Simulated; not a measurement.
**Sr on Pd(100): change of the work function**

How does Sr on the top site change the work function of Pd(100) as the layer fills?

Program: an electronic-structure code. Level of theory: plane-wave DFT, PBE, built-in PAW. Results are calculated unless marked as measured.

This is a report of a sequence of runs, with most program output left out.

## Step 1: The structure

The cell holds 4 atoms: 4 Pd. Cell: a = 2.751 Å, b = 2.751 Å, c = 23.835 Å, α = 90.0°, β = 90.0°, γ = 90.0°. Vacuum lies along c.

## Step 2: The clean slab

The bare slab comes first, as the zero from which every change is counted. The two lowest layers are held at bulk places and the upper ones relax. The dipole correction removes the false field that a one-sided slab makes across the periodic vacuum, so each face gets a flat vacuum level of its own.

input.yaml

```yaml
crystal:
  lattice:
    - [2.7506453788, 0.0, 0.0]
    - [0.0, 2.7506453788, 0.0]
    - [0.0, 0.0, 23.835]
  atoms:
    - { symbol: Pd, position: [0.5, 0.5, 0.3775959723] }
    - { symbol: Pd, position: [0.0, 0.0, 0.4591986574] }
    - { symbol: Pd, position: [0.5, 0.5, 0.5408013426] }
    - { symbol: Pd, position: [0.0, 0.0, 0.6224040277] }
kpoints:
  mp_grid: { grid: [11, 11, 1] }
hamiltonian:
  xc: pbe
scf:
  occupations: { method: fermi_dirac, width: 0.1 }
  convergence: { dr2_threshold: 1.0e-08 }
efield:
  axis: 3
  dipole_correction: true
  ramp_position: 0.97
  ramp_width: 0.06
relax:
  f_tol: 0.02
  max_steps: 60
  constraints: [{ sites: [0, 1] }]
output:
  write_potential: true
  write_density: true
  volumetric_format: npy
```

On the command line:

```console
$ dft run input.yaml --threads 4 --pin off --max-ram 12288MiB --backend cpu --events-out ev --progress --plain --runs-dir out
```

The job ended after 12 s (4 threads of Intel Xeon Platinum 8375C at 2.90GHz (Ice Lake), shared host; peak memory 0.59 GiB; 43 s of CPU time).

Relaxation path:

```
step  energy less that of the first step (eV)  largest force component (eV/Å)
   1                                   0.0000                          0.2005
   2                                  -0.0117                          0.0661
   3                                  -0.0129                          0.0023
```

The run keeps the 8 symmetry operations that it works with, so distortions that break them were not tested.

The atoms that moved most (Å):

```
atom     dx     dy     dz  length
 Pd4  0.000  0.000  0.097   0.097
 Pd3  0.000  0.000  0.060   0.060
```

The relaxed structure:

```cif
data_structure
_symmetry_space_group_name_H-M 'P 1'
_symmetry_Int_Tables_number 1
_cell_length_a 2.7506
_cell_length_b 2.7506
_cell_length_c 23.8350
_cell_angle_alpha 90.000
_cell_angle_beta 90.000
_cell_angle_gamma 90.000
_cell_volume 180.34
loop_
_atom_site_label
_atom_site_type_symbol
_atom_site_fract_x
_atom_site_fract_y
_atom_site_fract_z
_atom_site_occupancy
Pd1 Pd 0.50000 0.50000 0.37760 1
Pd2 Pd 0.00000 0.00000 0.45920 1
Pd3 Pd 0.50000 0.50000 0.54332 1
Pd4 Pd 0.00000 0.00000 0.62648 1
```

Numbers from this step:

- energy at zero smearing: -27889.9538 eV
- work function, upper face: 5.104 eV
- dipole along the normal: -1.28e-4 e·Å

Running mean over 1.945 Å of the planar mean; the ramp of the sawtooth is left out. Table of electron's electrostatic potential energy less the Fermi level by z:

```
z (Å)  electron's electrostatic potential energy less the Fermi level (eV)
  3.0                                                                 5.10
  3.5                                                                 5.10
  4.0                                                                 5.10
  4.5                                                                 5.10
  5.0                                                                 5.10
  5.5                                                                 5.09
  6.0                                                                 5.06
  6.5                                                                 4.95
  7.0                                                                 4.54
  7.5                                                                 2.71
  8.0                                                                -1.67
  8.5                                                                -6.20
  9.0                                                                -8.07
  9.5                                                                -8.40
 10.0                                                                -8.46
 10.5                                                                -8.51
 11.0                                                                -8.49
 11.5                                                                -8.20
 12.0                                                                -8.02
 12.5                                                                -8.25
 13.0                                                                -8.43
 13.5                                                                -8.22
 14.0                                                                -8.05
 14.5                                                                -8.14
 15.0                                                                -7.89
 15.5                                                                -5.70
 16.0                                                               -0.965
 16.5                                                                 3.12
 17.0                                                                 4.64
 17.5                                                                 4.98
 18.0                                                                 5.07
 18.5                                                                 5.10
 19.0                                                                 5.10
 19.5                                                                 5.10
 20.0                                                                 5.10
 20.5                                                                 5.10
```

The relaxation took 3 steps and lowered the energy by 0.013 eV; the largest force on the free atoms ends at 0.0023 eV/Å.

The work function of the upper face is 5.10 eV.

## Step 3: Adsorbate added, k-mesh 4×4×1, coverage 0.111 ML

System of this step: Sr/Pd(100). The cell holds 37 atoms: 36 Pd and 1 Sr. Cell: a = 8.252 Å, b = 8.252 Å, c = 27.439 Å, α = 90.0°, β = 90.0°, γ = 90.0°. Vacuum lies along c.

The clean slab as it ended is repeated in the plane and the adsorbate is set on one face; the cell's size fixes the coverage, and the k-mesh shrinks with it to keep the sampling density about even. Adsorbate and upper layers relax, since the dipole depends on the height.

input.yaml

```yaml
crystal:
  lattice:
    - [8.2519361364, 0.0, 0.0]
    - [0.0, 8.2519361364, 0.0]
    - [0.0, 0.0, 27.4392539683]
  atoms:
    - { symbol: Pd, position: [0.1666666667, 0.1666666667, 0.3279972557] }
    - { symbol: Pd, position: [0.0, 0.0, 0.398881107] }
    - { symbol: Pd, position: [0.1666666667, 0.1666666667, 0.4719501353] }
    - { symbol: Pd, position: [0.0, 0.0, 0.544193147] }
    - { symbol: Pd, position: [0.1666666667, 0.5, 0.3279972557] }
    - { symbol: Pd, position: [0.0, 0.3333333333, 0.398881107] }
    - { symbol: Pd, position: [0.1666666667, 0.5, 0.4719501353] }
    - { symbol: Pd, position: [0.0, 0.3333333333, 0.544193147] }
[... 25 atom lines left out ...]
    - { symbol: Pd, position: [0.6666666667, 0.6666666667, 0.398881107] }
    - { symbol: Pd, position: [0.8333333333, 0.8333333333, 0.4719501353] }
    - { symbol: Pd, position: [0.6666666667, 0.6666666667, 0.544193147] }
    - { symbol: Sr, position: [0.0, 0.0, 0.6720027443] }
kpoints:
  mp_grid: { grid: [4, 4, 1] }
hamiltonian:
  xc: pbe
scf:
  occupations: { method: fermi_dirac, width: 0.1 }
  convergence: { dr2_threshold: 1.0e-08 }
efield:
  axis: 3
  dipole_correction: true
  ramp_position: 0.97
  ramp_width: 0.06
relax:
  f_tol: 0.02
  max_steps: 60
  constraints:
    - { sites: [0, 1, 4, 5, 8, 9, 12, 13, 16, 17, 20, 21, 24, 25, 28, 29, 32, 33] }
output:
  bader: true
  write_potential: true
  write_density: true
  volumetric_format: npy
```

Wall time 22 min (4 threads); peak memory 9.4 GiB; 85 min of CPU time.

Step by step:

```
step  energy less that of the first step (eV)  largest force component (eV/Å)
   1                                   0.0000                          1.5484
   2                                  -0.3168                          1.7164
   3                                  -0.6546                          1.8191
   4                                  -1.0480                          1.7347
   5                                  -1.3677                          1.2271
   6                                  -1.5410                          0.5434
   7                                  -1.6508                          0.1360
   8                                  -1.6610                          0.1088
   9                                  -1.6625                          0.0418
  10                                  -1.6627                          0.0016
```

Forces are held to the 8 operations that the run works with; a distortion that breaks them can't arise in this run.

The atoms that moved most (Å):

```
atom      dx      dy      dz  length
Sr37   0.000   0.000  -1.223   1.223
 Pd4   0.000   0.000  -0.244   0.244
Pd16  -0.018   0.000   0.068   0.070
 Pd8   0.000  -0.018   0.068   0.070
Pd28   0.018   0.000   0.068   0.070
Pd12   0.000   0.018   0.068   0.070
 Pd3   0.033   0.033  -0.023   0.052
Pd27  -0.033   0.033  -0.023   0.052
```

The relaxed structure:

```
Pd Sr
1.0
     8.25194    0.00000    0.00000
     0.00000    8.25194    0.00000
     0.00000    0.00000   27.43925
Pd Sr
36 1
Direct
  0.16667 0.16667 0.32800
  0.00000 0.00000 0.39888
  0.17068 0.17068 0.47112
  0.00000 0.00000 0.53532
  0.16667 0.50000 0.32800
  0.00000 0.33333 0.39888
  0.16618 0.50000 0.47316
  0.00000 0.33118 0.54667
  0.16667 0.83333 0.32800
  0.00000 0.66667 0.39888
  0.17068 0.82932 0.47112
  0.00000 0.66882 0.54667
  0.50000 0.16667 0.32800
  0.33333 0.00000 0.39888
  0.50000 0.16618 0.47316
  0.33118 0.00000 0.54667
  0.50000 0.50000 0.32800
  0.33333 0.33333 0.39888
  0.50000 0.50000 0.47308
  0.33272 0.33272 0.54597
  0.50000 0.83333 0.32800
  0.33333 0.66667 0.39888
  0.50000 0.83382 0.47316
  0.33272 0.66728 0.54597
  0.83333 0.16667 0.32800
  0.66667 0.00000 0.39888
  0.82932 0.17068 0.47112
  0.66882 0.00000 0.54667
  0.83333 0.50000 0.32800
  0.66667 0.33333 0.39888
  0.83382 0.50000 0.47316
  0.66728 0.33272 0.54597
  0.83333 0.83333 0.32800
  0.66667 0.66667 0.39888
  0.82932 0.82932 0.47112
  0.66728 0.66728 0.54597
  0.00000 0.00000 0.62743
```

This step gave:

```
energy at zero smearing        : -254555.7777 eV
work function, upper face      : 2.584 eV
work function, lower face      : 5.100 eV
dipole along the normal        : 0.9467 e·Å
step between the vacuum levels : -2.516 eV
```

Running mean over 1.945 Å of the planar mean; the ramp of the sawtooth is left out. Table of electron's electrostatic potential energy less the Fermi level by z:

```
z (Å)  electron's electrostatic potential energy less the Fermi level (eV)
    4                                                                 5.10
    5                                                                 5.10
    6                                                                 5.06
    7                                                                 4.54
    8                                                                -1.67
    9                                                                -8.08
   10                                                                -8.45
   11                                                                -8.46
   12                                                                -7.90
   13                                                                -8.43
   14                                                                -7.89
   15                                                                -7.93
   16                                                                -2.31
   17                                                                 1.21
   18                                                                 1.39
   19                                                                 2.43
   20                                                                 2.56
   21                                                                 2.58
   22                                                                 2.58
   23                                                                 2.58
   24                                                                 2.58
```

The relaxation took 10 steps and lowered the energy by 1.7 eV; the largest force on the free atoms ends at 0.0016 eV/Å.

The covered face has 2.58 eV, -2.52 eV against the clean one; the bare back face has moved by -0.00 eV, a measure of how thin the slab is.

(Part 1 of 3 ends here.)

[Logs are printed without paths, hosts, clocks, repeated set-up lines and the standing remarks that a program may print on its own settings, such as how far it seeks lower states.]

[Hosts, paths, dates, database ids (printed as entryN), source tags and the programs' standing remarks are cut or masked in the printed files.]

[Maps of the electrostatic potential energy from the program leave out the sawtooth potential of an applied field or a dipole correction, so their vacuum need not be flat; planar profiles and work functions include it.]
